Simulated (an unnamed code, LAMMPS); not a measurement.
# Glassy 68TiO2-32SiO2 (mol %) (84 atoms): a short ab initio trajectory, part 3 of 3

How do the atoms of glassy 68TiO2-32SiO2 (mol %) (84 atoms) move, and what local order do they keep?

unnamed code; Kohn-Sham DFT, PBE, PAW (set soft_2), plane waves.

The cell: 19 Ti, 9 Si and 56 O. The quench rate of 10 K/ps far exceeds what a furnace or splat quench reaches. The network of bonds at the start is that of the classical potential that made the cell. Only the Γ point is sampled, in a cell whose shortest periodic width is 10 Å.

So far, density (g/cm³): step 5 (structure statistics late in the run) 3.11.

### Step 6. Single point at the last frame

The last frame is solved again with fuller output, to read the electronic structure of a thermally displaced geometry.

File input.yaml:

```yaml
crystal:
  lattice:
    - [10.32186, 0.0, 0.0]
    - [0.0, 10.32186, 0.0]
    - [0.0, 0.0, 10.32186]
  atoms:
    - { symbol: Ti, position: [0.70405, 0.46736, 0.65001] }
    - { symbol: Ti, position: [0.18852, 0.41951, 0.91293] }
    - { symbol: Ti, position: [0.57798, 0.73768, 0.29443] }
    - { symbol: Ti, position: [0.4617, 0.3071, 0.15247] }
    - { symbol: Ti, position: [0.48757, 0.73299, 0.63527] }
    - { symbol: Ti, position: [0.97827, 0.87878, 0.14499] }
    - { symbol: Ti, position: [0.23664, 0.62926, 0.45628] }
    - { symbol: Ti, position: [0.9026, 0.8286, 0.77388] }
    - { symbol: Ti, position: [0.74735, 0.30676, 0.95096] }
    - { symbol: Ti, position: [0.83768, 0.14241, 0.69063] }
    - { symbol: Ti, position: [0.99928, 0.4425, 0.62189] }
    - { symbol: Ti, position: [0.12895, 0.07509, 0.87229] }
    - { symbol: Ti, position: [0.88481, 0.91207, 0.46916] }
    - { symbol: Ti, position: [0.59047, 0.02687, 0.76722] }
    - { symbol: Ti, position: [0.39193, 0.96584, 0.08083] }
    - { symbol: Ti, position: [0.06634, 0.18304, 0.40034] }
    - { symbol: Ti, position: [0.05226, 0.22245, 0.11183] }
    - { symbol: Ti, position: [0.42636, 0.60714, 0.03692] }
    - { symbol: Ti, position: [0.24718, 0.78341, 0.87531] }
    - { symbol: Si, position: [0.73682, 0.59516, 0.93138] }
    - { symbol: Si, position: [0.68383, 0.97722, 0.08369] }
    - { symbol: Si, position: [0.76467, 0.20256, 0.25231] }
    - { symbol: Si, position: [0.30649, 0.95054, 0.39787] }
    - { symbol: Si, position: [0.06858, 0.57452, 0.18166] }
    - { symbol: Si, position: [0.60976, 0.05346, 0.45588] }
    - { symbol: Si, position: [0.3326, 0.22631, 0.71505] }
    - { symbol: Si, position: [0.79146, 0.5164, 0.22713] }
    - { symbol: Si, position: [0.44604, 0.3843, 0.48099] }
    - { symbol: O, position: [0.04273, 0.71799, 0.12398] }
    - { symbol: O, position: [0.31116, 0.33991, 0.80815] }
    - { symbol: O, position: [0.58461, 0.62769, 0.96157] }
    - { symbol: O, position: [0.06913, 0.84734, 0.85422] }
    - { symbol: O, position: [0.18985, 0.0598, 0.42374] }
    - { symbol: O, position: [0.83607, 0.3191, 0.66158] }
    - { symbol: O, position: [0.65338, 0.0887, 0.60759] }
    - { symbol: O, position: [0.94233, 0.80978, 0.59836] }
    - { symbol: O, position: [0.98605, 0.89867, 0.3194] }
    - { symbol: O, position: [0.80049, 0.53869, 0.06836] }
    - { symbol: O, position: [0.46946, 0.63549, 0.2085] }
    - { symbol: O, position: [0.74622, 0.36865, 0.26134] }
    - { symbol: O, position: [0.18964, 0.59695, 0.29198] }
    - { symbol: O, position: [0.07997, 0.3283, 0.50817] }
    - { symbol: O, position: [0.97216, 0.10968, 0.78509] }
    - { symbol: O, position: [0.45034, 0.35213, 0.32852] }
    - { symbol: O, position: [0.71621, 0.63874, 0.2977] }
    - { symbol: O, position: [0.37267, 0.77909, 0.01557] }
    - { symbol: O, position: [0.36064, 0.42783, 0.05803] }
    - { symbol: O, position: [0.91848, 0.18181, 0.28507] }
    - { symbol: O, position: [0.9439, 0.51501, 0.26793] }
    - { symbol: O, position: [0.70887, 0.92855, 0.41277] }
    - { symbol: O, position: [0.36265, 0.52522, 0.49912] }
    - { symbol: O, position: [0.64492, 0.16108, 0.35087] }
    - { symbol: O, position: [0.06072, 0.43207, 0.79882] }
    - { symbol: O, position: [0.21617, 0.12261, 0.73701] }
    - { symbol: O, position: [0.57869, 0.90062, 0.18074] }
    - { symbol: O, position: [0.35727, 0.26837, 0.56316] }
    - { symbol: O, position: [0.74638, 0.46045, 0.84038] }
    - { symbol: O, position: [0.80704, 0.87607, 0.08849] }
    - { symbol: O, position: [0.72995, 0.12475, 0.11305] }
    - { symbol: O, position: [0.84831, 0.545, 0.58571] }
    - { symbol: O, position: [0.54507, 0.87587, 0.69563] }
    - { symbol: O, position: [0.26499, 0.96294, 0.93717] }
    - { symbol: O, position: [0.45592, 0.0095, 0.45002] }
    - { symbol: O, position: [0.70868, 0.1911, 0.83639] }
    - { symbol: O, position: [0.11009, 0.57906, 0.56897] }
    - { symbol: O, position: [0.59299, 0.33346, 0.05562] }
    - { symbol: O, position: [0.25814, 0.8173, 0.47206] }
    - { symbol: O, position: [0.14744, 0.24961, 0.25577] }
    - { symbol: O, position: [0.58765, 0.39021, 0.54425] }
    - { symbol: O, position: [0.04509, 0.03394, 0.08251] }
    - { symbol: O, position: [0.41494, 0.13736, 0.11955] }
    - { symbol: O, position: [0.17185, 0.21926, 0.97628] }
    - { symbol: O, position: [0.7843, 0.95972, 0.77045] }
    - { symbol: O, position: [0.83764, 0.68955, 0.85846] }
    - { symbol: O, position: [0.57178, 0.98736, 0.95748] }
    - { symbol: O, position: [0.90113, 0.27838, 0.0281] }
    - { symbol: O, position: [0.90236, 0.07587, 0.52197] }
    - { symbol: O, position: [0.32308, 0.74751, 0.72867] }
    - { symbol: O, position: [0.46055, 0.14771, 0.75915] }
    - { symbol: O, position: [0.50793, 0.74546, 0.45645] }
    - { symbol: O, position: [0.32897, 0.91116, 0.24153] }
    - { symbol: O, position: [0.60004, 0.60801, 0.69315] }
    - { symbol: O, position: [0.242, 0.60002, 0.91564] }
    - { symbol: O, position: [0.08367, 0.45865, 0.07817] }
kpoints:
  mp_grid: { grid: [1, 1, 1] }
hamiltonian:
  xc: pbe
scf:
  occupations: { method: fixed }
output:
  forces: true
  stress: true
  populations: true
  dos:
    method: { smearing: { sigma: 0.15 } }
    de: 0.1
    projected: { site_lists: { O: [O], Si: [Si], Ti: [Ti] } }
  eigenvalues: true
  write_density: true
  write_potential: true
  volumetric_format: npy
  elf: true
```

On the command line:

```
$ dft run input.yaml --threads 4 --pin off --max-ram 8192MiB --backend cpu --events-out ev --progress --plain --runs-dir out
```

Numbers of over 12 decimals in the logs are rounded to 6 here.

Log:

```text
[...]
Crystal: 84 atoms, lattice volume = 1099.699 Å³
Basis set: ecut = 420 eV, 21559 PW (Γ), exchange–correlation on 144×144×144 points (8 copies of the dense FFT grid, shifted against one another)
Bands: 384, of which v1, the nominal top of the filled ones, is band 300 counted from 1 (299 counted from 0)
Symmetry: 1 space group operations
[...]
k-points: 1
[...]
SCF iter   1: F=—  HF=-85089.412317 eV  |F-HF|=—  |Δ(HF+E_count)|=         —  Δρ=4.32e-3  dr2=2.10e-1  ethr=1.77e-3  ⟨swp⟩=5.0  Hψ=1293  notcnv=0  defer=82
[...]
SCF iter  12: F=-85089.399098 eV  HF=-85089.399098 eV  |F-HF|=1.40e-8  |Δ(HF+E_count)|=   7.82e-8  Δρ=1.93e-6  dr2=4.60e-8  ethr=1.67e-11  ⟨swp⟩=15.0  Hψ=2731  notcnv=0
SCF 1 converged in 12 iterations: F = -85089.399098 eV  dr2 = 4.60e-8
[...]
SCF converged after 12 iterations
Free energy (F): -85089.399098 eV
[...]
Internal energy: -85089.399098 eV  (E = F + TS)
E sigma→0 (E₀):  -85089.399098 eV
Fermi energy:    4.824780 eV
[...]
--- Forces (eV/Å), atoms counted from 1 ---
  atom   1  Ti     1.83756473     0.58982826     0.08259524
  atom   2  Ti     0.24687413     1.68655570     0.79245863
  atom   3  Ti    -1.52640834     2.32178435     0.45693703
  atom   4  Ti    -3.21443525     0.42102376     0.44649167
  atom   5  Ti    -1.19107115    -2.09872170    -0.61911641
  atom   6  Ti    -0.10873628     1.01243357     0.49204874
  atom   7  Ti    -2.50557852     2.06573635     0.21501723
  atom   8  Ti     1.17805510     0.53253177    -0.49340662
  atom   9  Ti    -0.68432783     0.64894988     1.28004627
  atom  10  Ti    -0.65962557     0.67957849    -0.77921067
  atom  11  Ti     0.70318883     1.01967392    -0.01873969
  atom  12  Ti    -0.42691580    -1.13005344     1.27106293
  atom  13  Ti    -0.26163822    -0.00084859    -1.18266383
  atom  14  Ti    -0.79046801     1.34103517     2.02549879
[...]
atom  83  O      0.51718151    -0.19131009     0.60373835
  atom  84  O      1.13327017    -0.86805861    -0.89701658
  max |Σ_I F_I| component: 1.43e-4 eV/Å
--- Stress (GPa, compression-positive) ---
       -0.151203       0.164934      -0.366394
        0.164934      -1.173982       0.263058
       -0.366395       0.263057      -1.001636
  P = ⅓ Tr σ = -0.7756 GPa (-7.756 kbar)
--- Band table (eV) ---
[...]
--- Löwdin populations: 84 sites ---
  site symbol       q [e]
     0     Ti     10.6287
     1     Ti     10.6225
     2     Ti     10.6271
[...]
83      O      6.7835
  spilling = 0.005940 (of n_electrons = 600.000000)
```

Wall time 18 s (4 threads of Arm Neoverse V2, shared host); peak memory 1.5 GiB; 68 s of CPU time.

Numbers from this run:

- free energy: -85089.3991 eV
- free energy per atom: -1012.9690 eV/atom
- SCF cycles: 12
- pressure: -0.7756 GPa
- r.m.s. force component: 0.9615 eV/Å
- longest force: 3.461 eV/Å
- Fermi energy: 4.825 eV
- gap (highest filled to lowest empty level): 2.599 eV
- spilling of the projection: 0.00594

Neighbours are counted within 2.83 Å (O-Ti), 2.12 Å (O-Si), the cutoffs taken from the dynamics.

Length of the force by element and coordination:

```tsv
element	coordination	atoms	mean length of the force (eV/Å)	spread	least	most
O	all	56	1.17	0.700	0.099	3.44
O	2	36	1.22	0.794	0.099	3.44
O	3	20	1.09	0.476	0.108	2.15
Si	all	9	2.36	0.913	0.757	3.46
Ti	all	19	1.77	0.775	0.368	3.27
Ti	4	6	2.12	0.922	1.13	3.27
Ti	5	6	1.81	0.514	1.24	2.82
Ti	6	7	1.45	0.680	0.368	2.55
```

Löwdin charges by element and coordination (they lack the spilled electrons, 0.042 e an atom on average):

```tsv
element	coordination	atoms	mean charge (e)	spread	least	most
O	all	56	-0.671	0.0756	-0.789	-0.500
O	2	36	-0.653	0.0789	-0.789	-0.500
O	3	20	-0.705	0.0552	-0.783	-0.594
Si	all	9	1.69	0.0221	1.65	1.73
Ti	all	19	1.36	0.0229	1.30	1.41
Ti	4	6	1.36	0.0149	1.34	1.38
Ti	5	6	1.37	0.0127	1.35	1.39
Ti	6	7	1.36	0.0313	1.30	1.41
```

Density of states as counts of states in windows of 1 eV (from the Fermi level), total and the larger projections:

```tsv
from (eV)	to (eV)	total	O p	Ti d	O s
-18	-17	26.6	0.3	0.6	20.8
-17	-16	50.9	0.2	2.8	42.7
-16	-15	15.6	0.0	1.1	13.6
-15	-10	0.0	0.0	0.0	0.0
-10	-9	1.8	1.2	0.0	0.1
-9	-8	2.1	1.4	0.0	0.1
-8	-7	5.5	3.6	0.2	0.3
-7	-6	7.8	5.2	0.5	0.5
-6	-5	17.5	12.7	1.4	0.5
-5	-4	38.6	28.3	5.8	0.5
-4	-3	72.9	54.8	13.8	0.6
-3	-2	66.9	55.0	8.8	0.6
-2	-1	74.0	65.4	6.2	0.6
-1	0	47.5	44.1	2.3	0.3
0	1	1.4	1.3	0.1	0.0
1	2	0.0	0.0	0.0	0.0
2	3	17.8	1.6	15.6	0.2
3	4	56.7	7.7	45.7	1.1
4	5	52.1	10.0	37.2	1.9
```

With fixed occupations the program's Fermi level is the highest filled level; weight inside the gap is the broadening of levels at its edges.

Between -26 and -18 eV lie 19 more states.

The stored curve holds about 448 of the 600 electrons; the rest, give or take the few that broadening carries across the Fermi level, lie in deeper levels below its range.

The levels nearest the highest filled one (over half full), pooled over k-points and spins:

```tsv
level less the highest filled one (eV)	occupation
-0.359	2
-0.306	2
-0.183	2
-0.141	2
-0.115	2
0	2
2.60	0
2.73	0
2.77	0
2.80	0
2.86	0
2.90	0
```

ELF in the bc plane at fractional x = 0.061, with atoms of Ti and Si and O within 0.2 Å of it. It is the smooth field of the valence electrons, not physical close to the nuclei.

Values, 13 rows by 16 columns, each cell a mean:
```
0.17 0.16 0.12 0.31 0.18 0.04 0.10 0.20 0.13 0.02 0.01 0.03 0.26 0.53 0.39 0.11
0.22 0.40 0.12 0.07 0.05 0.28 0.61 0.64 0.35 0.03 0.01 0.17 0.72 0.66 0.77 0.32
0.12 0.30 0.33 0.12 0.05 0.58 0.70 0.67 0.64 0.10 0.01 0.15 0.63 0.76 0.72 0.24
0.10 0.24 0.19 0.05 0.02 0.28 0.53 0.51 0.25 0.07 0.03 0.02 0.10 0.21 0.18 0.04
0.01 0.02 0.01 0.02 0.15 0.13 0.32 0.44 0.25 0.63 0.42 0.04 0.15 0.21 0.08 0.01
0.02 0.02 0.02 0.24 0.70 0.70 0.38 0.23 0.57 0.82 0.68 0.09 0.15 0.27 0.11 0.01
0.05 0.06 0.22 0.29 0.68 0.68 0.71 0.13 0.43 0.63 0.46 0.06 0.02 0.03 0.02 0.02
0.09 0.18 0.49 0.42 0.31 0.52 0.35 0.04 0.03 0.06 0.04 0.01 0.02 0.16 0.29 0.10
0.05 0.08 0.39 0.37 0.20 0.10 0.01 0.04 0.06 0.08 0.10 0.02 0.08 0.57 0.76 0.47
0.04 0.03 0.11 0.35 0.56 0.30 0.02 0.12 0.22 0.18 0.17 0.15 0.10 0.30 0.52 0.35
0.48 0.33 0.14 0.36 0.32 0.10 0.24 0.39 0.26 0.16 0.57 0.73 0.63 0.15 0.18 0.17
0.68 0.71 0.39 0.34 0.56 0.20 0.75 0.72 0.76 0.30 0.71 0.67 0.76 0.19 0.17 0.58
0.76 0.65 0.16 0.31 0.18 0.11 0.63 0.79 0.67 0.15 0.27 0.56 0.38 0.07 0.07 0.54
```
Columns run along b (10.3 Å), rows up along c (10.3 Å). Atoms in or near the plane, at fractional coordinates: Ti at (0.18, 0.40), Ti at (0.22, 0.11), Si at (0.57, 0.18), O at (0.72, 0.12), O at (0.85, 0.85), O at (0.33, 0.51), O at (0.43, 0.80), O at (0.03, 0.08).

Valence density in the bc plane at fractional x = 0.061, with atoms of Ti and Si and O within 0.2 Å of it. It is the smooth field of the valence electrons, not physical close to the nuclei.

Values in e/Å³, 13 rows by 16 columns, each cell a mean:
```
0.2 0.3 0.2 0.2 0.1 0.1 0.1 0.2 0.1 0.0 0.0 0.0 0.1 0.4 0.2 0.1
0.6 1.5 0.4 0.1 0.0 0.1 0.8 0.9 0.2 0.0 0.0 0.1 0.9 4.7 2.3 0.2
0.2 0.6 0.4 0.1 0.0 0.4 3.9 4.6 0.5 0.0 0.0 0.0 0.5 2.2 1.1 0.2
0.1 0.2 0.1 0.0 0.0 0.1 0.8 1.0 0.2 0.0 0.0 0.0 0.1 0.1 0.1 0.0
0.0 0.0 0.0 0.0 0.1 0.1 1.0 1.7 0.5 0.5 0.2 0.0 0.1 0.1 0.0 0.0
0.0 0.0 0.0 0.1 0.7 1.9 1.0 0.9 1.1 2.1 0.6 0.1 0.1 0.1 0.0 0.0
0.1 0.1 0.6 0.8 1.9 4.5 1.1 0.1 0.2 0.4 0.2 0.0 0.0 0.0 0.0 0.0
0.1 0.4 5.7 6.8 0.9 0.4 0.1 0.0 0.0 0.0 0.0 0.0 0.0 0.1 0.1 0.1
0.1 0.2 2.0 2.4 0.3 0.1 0.0 0.0 0.1 0.1 0.1 0.0 0.0 0.2 0.6 0.3
0.0 0.0 0.1 0.4 0.4 0.1 0.0 0.1 0.3 0.3 0.2 0.1 0.1 0.2 0.3 0.2
0.3 0.2 0.4 2.2 1.1 0.1 0.1 0.4 0.3 0.2 0.8 2.0 0.9 0.3 0.4 0.2
4.3 2.2 1.7 7.9 4.3 0.3 1.2 4.0 1.4 0.3 1.2 4.6 1.9 0.3 0.4 0.9
2.3 1.2 0.4 1.3 0.6 0.1 0.8 2.4 0.7 0.1 0.1 0.4 0.2 0.1 0.1 0.5
```
Columns run along b (10.3 Å), rows up along c (10.3 Å). Atoms in or near the plane, at fractional coordinates: Ti at (0.18, 0.40), Ti at (0.22, 0.11), Si at (0.57, 0.18), O at (0.72, 0.12), O at (0.85, 0.85), O at (0.33, 0.51), O at (0.43, 0.80), O at (0.03, 0.08).

Mean Löwdin charges: O -0.67, Si +1.69, Ti +1.36 e (they miss 0.59 % of the electrons, so they add up to more than the cell's charge). The largest share in the top eV of filled states is O p (94 % of the projected weight), and in the lowest eV of empty states Ti d (86 % of the projected weight).

A closer look about Si26, which bears the longest force: 14 atoms, nearest first, numbered in the order of the input, with positions taken from that point.

```tsv
atom	x	y	z	distance (Å)	bonds	Löwdin charge (e)	Fx	Fy	Fz (eV/Å)
Si26	0.00	0.00	0.00	0.00	4	1.73	1.76	-1.35	-2.65
O30	-0.22	1.17	0.96	1.53	2	-0.73	-0.35	3.04	1.57
O79	1.32	-0.81	0.46	1.62	2	-0.68	0.94	-1.55	0.46
O54	-1.20	-1.07	0.23	1.63	2	-0.59	-0.05	-0.16	-1.40
O56	0.25	0.43	-1.57	1.65	2	-0.78	0.73	1.27	-0.66
Ti12	-2.10	-1.56	1.62	3.08	6	1.35	-0.43	-1.13	1.27
Si28	1.17	1.63	-2.42	3.14	4	1.70	-2.61	-0.74	0.60
O72	-1.66	-0.07	2.70	3.17	3	-0.60	-0.79	0.55	-0.29
Ti2	-1.49	1.99	2.04	3.22	6	1.38	0.25	1.69	0.79
Ti14	2.66	-2.06	0.54	3.41	6	1.37	-0.79	1.34	2.03
O42	-2.61	1.05	-2.14	3.53	2	-0.60	-1.04	-1.48	-0.19
O69	2.63	1.69	-1.76	3.59	2	-0.71	0.26	-0.13	-0.22
O62	-0.70	-2.72	2.29	3.62	3	-0.67	0.79	0.85	0.68
O53	-2.81	2.12	0.86	3.62	2	-0.58	-0.49	-0.18	-1.06
```

The column of bonds counts only the pairs O-Ti within 2.83 Å, O-Si within 2.12 Å; other neighbours, such as metal atoms beside each other in a compound, aren't counted, and periodic images can show an atom twice.

### Step 7. What came out

| Property | Result |
| --- | --- |
| mean temperature, second half | 412.9 K |
| temperature swing, second half | 28.41 K |
| slope of the conserved energy against time, by least squares | -0.1068 meV/atom/ps |
| free energy per atom | -1012.9690 eV/atom |
| pressure | -0.7756 GPa |
| r.m.s. force component | 0.9615 eV/Å |
| gap (highest filled to lowest empty level) | 2.599 eV |
| wall time of the 3 DFT runs | 34 min |

**Reading.** Over the second half of 314 fs the temperature averages 413 K, falling from about 441 to 393 K (means over the first and last quarter of that half). The conserved energy stays within 0.092 meV/atom, peak to peak. The count of bonds goes from 128 in the first frame to 132 in the last, by one set of cutoffs: 1 pairs passed out of them and 5 came within. The run spans 0.31 ps, too short for its means to be equilibrium values. With the cutoffs above, 64 % of O atoms have 2, all Si atoms have 4 and 37 % of Ti atoms have 6 bonded neighbours. Counting bonds to Si alone, not to Ti, 12 % of the oxygens join two of these atoms and 39 % one; 48 % join none. Between filled and empty levels lie 2.60 eV (at Γ alone); a semilocal functional tends to put such gaps too low. In a disordered cell it changes from sample to sample, and tail or defect levels can set it.

**Limits.** The network of bonds at the start is that of the classical potential that made the cell; in DFT 1 of its 128 bonded pairs passed out of the cutoffs and 5 came within them. The pressure of a single frame lacks the kinetic term, about 0.44 GPa here.

[Logs are printed without paths, hosts, clocks, repeated set-up lines and the standing remarks that a program may print on its own settings, such as how far it seeks lower states.]

[Hosts, paths, dates, database ids (printed as entryN), source tags and the programs' standing remarks are cut or masked in the printed files.]
